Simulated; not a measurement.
# The substitutional impurity O_N in GaN (F-43m) at charge +1, part 2 of 2

Wanted: the geometry of O_N at charge +1 in GaN (F-43m), and the states that it brings. We take a cell of 54 host atoms with 1 N taken out and 1 O put in.

Plane-wave PAW DFT, r2SCAN; relaxation and single points of a defect supercell at fixed charge in a uniform background.

So far: The starting structure; Geometry, r2SCAN.

## 3. Single point on the relaxed structure

Level of this step: plane-wave PAW DFT, r2SCAN; single point of a charged defect supercell on the structure relaxed with r2SCAN; PAW set soft_1.

This run also reports how far each state near the gap is spread.

Contents of qp1.point/input.yaml:

```yaml
crystal:
  checkpoint: "../qp1.relax.run"
  host: checkpoint
total_charge: 1
basis:
  ecutwfc: 500
  xc_grid: 2
hamiltonian:
  xc: r2scan
  pseudopotentials: { kind: paw, paw: { folder: soft_1 } }
kpoints:
  mp_grid: { grid: [2, 2, 2], shift: [0.5, 0.5, 0.5] }
scf:
  occupations: { method: fixed }
  max_iter: 80
output:
  forces: true
  eigenvalues: true
  charged_corrections:
    epsilon: 6.0
    static_epsilon: 10.56
    defect_position: [0.416667, 0.416667, 0.416667]
  eigenstates: { localisation: true }
  populations: true
  band_densities: [{ bands: [v1, v1] }, { bands: [c1, c1] }]
  write_density: true
  write_potential: true
  volumetric_format: npy
checkpoint:
  read: "../qp1.relax.run"
  write: "../qp1.point.run"
  compress: false
  write_wavefunctions: false
  write_every: 100000
```

Command:

```console
dft run input.yaml --threads 4 --pin off --max-ram 15073MiB --backend cpu --events-out ev --progress --plain --runs-dir out
```

Numbers of over 12 decimals in the logs are rounded to 6 here.

The program printed:

```text
[...]
crystal.checkpoint: the structure is that of <dir>, a `relax` run, at its step 4: its result, under r2scan at a charge of 1 e; 54 atoms read, 0 with a starting moment; crystal.structure_sha256 for this input is
[...]
Crystal: 54 atoms, lattice volume = 614.353 Å³
Basis set: ecut = 500 eV, 15593 PW (Γ), exchange–correlation on 144×144×144 points (8 copies of the dense FFT grid, shifted against one another)
Bands: 297, of which v1, the nominal top of the filled ones, is band 243 counted from 1 (242 counted from 0)
Symmetry: 1 space group operations
[...]
k-points: 4 of 8 (time reversal used)
[...]
SCF iter   1: F=—  HF=-112956.491947 eV  |F-HF|=—  |Δ(HF+E_count)|=         —  Δρ=1.52e-6  dr2=1.36e-8  dr2_τ=6.56e-10  ethr=8.83e-12  ⟨swp⟩=3.0  Hψ=2925  notcnv=0
[...]
SCF iter   2: F=-112956.491947 eV  HF=-112956.491947 eV  |F-HF|=1.80e-9  |Δ(HF+E_count)|=   2.75e-9  Δρ=9.73e-7  dr2=6.23e-9  dr2_τ=1.08e-10  ethr=2.79e-12  ⟨swp⟩=6.0  Hψ=5649  notcnv=0
SCF 1 converged in 2 iterations: F = -112956.491947 eV  dr2 = 6.23e-9
[...]
SCF converged after 2 iterations
Free energy (F): -112956.491947 eV
[...]
Internal energy: -112956.491947 eV  (E = F + TS)
E sigma→0 (E₀):  -112956.491947 eV
Fermi energy:    9.333955 eV
[...]
--- Forces (eV/Å), atoms counted from 1 ---
  atom   1  Ga    -0.00212509     0.00149875    -0.00652469
  atom   2  N      0.00008100     0.00046892     0.00322027
  [... 21 atoms left out ...]
  atom  24  N      0.00182981     0.00326043     0.00775644
  [... 2 atoms left out ...]
  atom  27  Ga    -0.00048126    -0.00053040    -0.00220921
  atom  28  O     -0.01059516    -0.00478500     0.01181605
  atom  29  Ga     0.01836781     0.01030451    -0.00962124
  atom  30  N     -0.00067348    -0.00130176    -0.00421976
  [... 2 atoms left out ...]
  atom  33  Ga     0.00250599     0.00032080    -0.00320793
  [... 6 atoms left out ...]
  atom  40  N      0.00359879     0.00044560    -0.00032361
  [... 3 atoms left out ...]
  atom  44  N     -0.00537349     0.00171241     0.00465971
  atom  45  Ga     0.00350727    -0.00637957    -0.00376480
  atom  46  N      0.00209391    -0.00072817     0.00178772
  [... 8 atoms left out ...]
  max |Σ_I F_I| component: 7.33e-3 eV/Å
--- Charged-cell corrections in eV (Makov–Payne, q = +1.000 e, ε = 6.000 of the electrons, 10.560 with the ions) ---
[...]
E_corr1          = +0.407697  (monopole, q²α_M/2εL)
  F Makov-Payne    = n/a  (the rows are of the electrons' constant alone; dft place-levels tells what screens the charge)
[...]
--- Band table (eV) ---
[...]
[... further k-points left out ...]
--- Löwdin populations: 54 sites ---
  site symbol       q [e]
     0     Ga     12.1511
     1      N      5.7958
  [... 21 atoms left out ...]
    23      N      5.7951
  [... 2 atoms left out ...]
    26     Ga     12.1002
    27      O      6.6631
    28     Ga     12.1003
    29      N      5.7951
  [... 2 atoms left out ...]
    32     Ga     12.1004
  [... 6 atoms left out ...]
    39      N      5.7951
  [... 3 atoms left out ...]
    43      N      5.7951
    44     Ga     12.1005
    45      N      5.7951
  [... 8 atoms left out ...]
  spilling = 0.001617 (of n_electrons = 486.000000)
--- Band densities, each state counted as filled ---
  window                                       electrons  max residual (eV)  cut levels
  bands: [v1, v1]                               2.000000             1.7e-9           1
  bands: [c1, c1]                               2.000000             1.2e-5           0
```

Run time: 44 s. Hardware: 4 threads of Intel Xeon Platinum 8375C at 2.90GHz (Ice Lake), shared host; peak memory 4.3 GiB; 2.8 min of CPU time.

States next to the filling edge at the first k-point, on the run's own zero (eigenstates.tsv). The participation number counts the atoms that a state is spread over, of 54; bands count from 0.

```
spin  band  energy (eV)  occupation  participation  largest share on  share
both   237        8.639        2.00           29.0                N2   0.06
both   238        8.657        2.00           32.5               N32   0.04
both   239        8.872        2.00           34.9                N6   0.04
both   240        8.873        2.00           34.9                N2   0.04
both   241        9.334        2.00           31.9               N18   0.05
both   242        9.334        2.00           31.9               N50   0.05
both   243       12.079        0.00           48.5               O28   0.04
both   244       13.565        0.00           28.8               O28   0.10
both   245       13.978        0.00           50.6              Ga27   0.04
both   246       14.110        0.00           50.4               Ga3   0.03
both   247       14.111        0.00           50.4               Ga7   0.03
```

Under r2SCAN at the first k-point of a 2×2×2 shifted mesh, the highest filled state is spread over 32 of 54 atoms, and the lowest empty one, 2.74 eV above it, is spread over 48 of 54 atoms.

Löwdin populations of the atoms near the centre, and their excess over far atoms of the same element, which can also hold differences between inequivalent host sites (the log counts sites from 0):

```
atom  distance from the centre (Å)  electrons  excess
 O28                          0.01      6.663       -
Ga45                          2.02     12.100  -0.050
Ga29                          2.03     12.100  -0.050
Ga33                          2.03     12.100  -0.050
Ga27                          2.04     12.100  -0.051
 N46                          3.16      5.795  -0.002
 N40                          3.17      5.795  -0.002
 N44                          3.17      5.795  -0.002
```

Smooth density of the highest filled band in the ac plane at fractional y = 0.417, through the centre, with atoms of N and O within 0.45 Å of it.

Ten steps, logarithmic in the rise over the least value, from '0' (0.00 × 1e-2 Å⁻³) to '9' (4.25 × 1e-2 Å⁻³), each cell a mean:
```
102454323101344323201343213
100122111100011112210011001
321000013321000024432000012
553100024653100035664200014
786410025786320025897421014
578642013798753103699753102
247864201357985310358985310
025765321025775322026876322
201344322102344323202454323
210012211000122112210122112
432000000000000023432000023
665200001221000025665200024
798410001464100024798410014
588542000366410012588641002
148974200025641000248974100
026775310002431001036875211
102454212000110012103454213
210122111110000012210122112
432000023321000123331000024
764200024653100024553100135
897420025786320014786310025
699752013688753102578642013
358985201347985300247874101
136876321014775322025664211
```
Columns run along a (9.5 Å), rows up along c (9.5 Å). Atoms in or near the plane, at fractional coordinates: N at (0.08, 0.08), N at (0.08, 0.42), N at (0.08, 0.75), N at (0.42, 0.08), O at (0.42, 0.42), N at (0.42, 0.75), N at (0.75, 0.08), N at (0.75, 0.42), N at (0.75, 0.75).

Smooth density of the lowest empty band in the ac plane at fractional y = 0.417, through the centre, with atoms of N and O within 0.45 Å of it.

Values in Å⁻³, 13 rows by 16 columns, each cell a mean:
```
0.00 0.00 0.00 0.00 0.00 0.01 0.01 0.00 0.00 0.00 0.00 0.00 0.00 0.00 0.01 0.01
0.00 0.00 0.00 0.00 0.00 0.00 0.01 0.00 0.00 0.00 0.00 0.00 0.00 0.00 0.00 0.00
0.01 0.02 0.00 0.00 0.00 0.01 0.02 0.01 0.00 0.00 0.00 0.02 0.01 0.00 0.00 0.00
0.00 0.04 0.03 0.00 0.00 0.00 0.04 0.03 0.00 0.00 0.00 0.01 0.02 0.01 0.00 0.00
0.00 0.00 0.01 0.00 0.01 0.01 0.01 0.01 0.00 0.00 0.00 0.00 0.00 0.00 0.00 0.00
0.00 0.00 0.00 0.01 0.01 0.01 0.01 0.01 0.00 0.00 0.00 0.00 0.00 0.00 0.00 0.00
0.01 0.01 0.00 0.01 0.01 0.01 0.03 0.01 0.01 0.00 0.00 0.01 0.00 0.00 0.00 0.00
0.01 0.04 0.03 0.00 0.01 0.01 0.10 0.06 0.00 0.01 0.00 0.04 0.03 0.01 0.01 0.01
0.00 0.01 0.01 0.00 0.02 0.02 0.01 0.02 0.00 0.02 0.01 0.00 0.01 0.00 0.00 0.01
0.00 0.00 0.00 0.00 0.00 0.01 0.01 0.01 0.01 0.01 0.01 0.00 0.00 0.00 0.00 0.00
0.00 0.00 0.00 0.00 0.00 0.01 0.01 0.00 0.00 0.00 0.00 0.01 0.00 0.00 0.00 0.00
0.01 0.02 0.01 0.00 0.00 0.01 0.05 0.02 0.00 0.00 0.00 0.05 0.03 0.00 0.00 0.00
0.00 0.01 0.01 0.00 0.00 0.00 0.01 0.01 0.00 0.00 0.00 0.01 0.02 0.01 0.00 0.00
```
Columns run along a (9.5 Å), rows up along c (9.5 Å). Atoms in or near the plane, at fractional coordinates: N at (0.08, 0.08), N at (0.08, 0.42), N at (0.08, 0.75), N at (0.42, 0.08), O at (0.42, 0.42), N at (0.42, 0.75), N at (0.75, 0.08), N at (0.75, 0.42), N at (0.75, 0.75).

Valence density in the ac plane at fractional y = 0.417, through the centre, with atoms of N and O within 0.45 Å of it. It is the smooth field of the valence electrons, not physical close to the nuclei.

Ten steps, logarithmic in the rise over the least value, from '_' (0.1 e/Å³) to '@' (7.5 e/Å³), each cell a mean:
```
++------------++**++------------++**++------------++**
==--::......::--====--::......::--====--::......::--==
==--::..____..::--==--::..____..::--====::..____..::--
++++==--..____::--++++==--..____::--++++==--..____::--
**####++--....::==**####++--....::==**####++--....::==
**%%%%##++--::::--**%%%%##++--::::--**%%%%##++--::::--
++##%%%%**==------++##%%%%**==------++##%%%%**==------
==++******====++++==++******====++++==++******====++++
++------------==++==------------++**++------------++**
==--::......::--====--::......::--====--::......::--==
==--::..______..------::..____..::--==--::..____..::--
++++==--..____..--++++==::______::--++++==--..____::--
**####++--..__..--**%%%%**--..__::==**####++--....::==
**%%%%##++--::..--**@@@@%%++::..::--**%%%%##++--::::--
++##%%%%**==------==##@@@@##==------++##%%%%**==------
====******========--==******==--======++****++====++++
++------------++++==------------==++++==----------++**
==--::......::--====--::........--==++==::::....::--==
====::..____..::--====::..______::--====--..____..::--
++++==--..____::--++++==--..____::--++++==--..____::--
**####++--....::==**####++--....::==**####++--....::==
**%%%%##++--::::--**%%%%##++--::::--**%%%%##++--::::--
++##%%%%**==------++##%%%%**==------++##%%%%**==------
==++****++====++++====****++====++++==++****++====++++
```
Columns run along a (9.5 Å), rows up along c (9.5 Å). Atoms in or near the plane, at fractional coordinates: N at (0.08, 0.08), N at (0.08, 0.42), N at (0.08, 0.75), N at (0.42, 0.08), O at (0.42, 0.42), N at (0.42, 0.75), N at (0.75, 0.08), N at (0.75, 0.42), N at (0.75, 0.75).

## 4. Outcome

```yaml
charge: +1
total_moment: none, the run has no spin polarisation
energy_gained_in_the_first_finished_relaxation_of_this_state_as_set_up: 1.40 eV, from the randomly displaced start
largest_displacement_from_the_ideal_sites: 0.08 Å
neighbours_of_o28: Ga 2.03, Ga 2.03, Ga 2.03, Ga 2.03, N 3.17, N 3.17, N 3.17, N 3.17, N 3.17, N 3.17, N 3.17, N 3.17, N 3.17, N 3.17 Å
move_of_o28_off_its_site: 0.00 Å
highest_filled_state_at_the_first_k_point: spread over 32 of 54 atoms
lowest_empty_state_at_the_first_k_point: 2.74 eV above it, spread over 48 of 54 atoms
```

**Reading.** At charge +1 the cell relaxes by 1.40 eV from its start (a figure that depends in part on that start) in its first finished relaxation; after the last one (r2SCAN) atoms stand up to 0.08 Å from the ideal sites; at the first k-point the highest filled state is spread over 32 of 54 atoms and the lowest empty one lies 2.74 eV above it. The energy fell by 1.404 eV from the randomly displaced start; against the sites as typed, Ga45 ends farthest off, by 0.08 Å, once the mean shift is taken out. What this leaves open: r2SCAN makes the gap too small and tends to spread out bound carriers.

[Logs are printed without paths, hosts, clocks, repeated set-up lines and the standing remarks that a program may print on its own settings, such as how far it seeks lower states.]

[Hosts, paths, dates, database ids (printed as entryN), source tags and the programs' standing remarks are cut or masked in the printed files.]

[A defect's name tells the site on which it was built; relaxed atoms can leave that site.]

[For some hosts the program warned that the k-mesh of the response run may be too coarse for force constants and the static dielectric constant; such warnings are not shown here.]
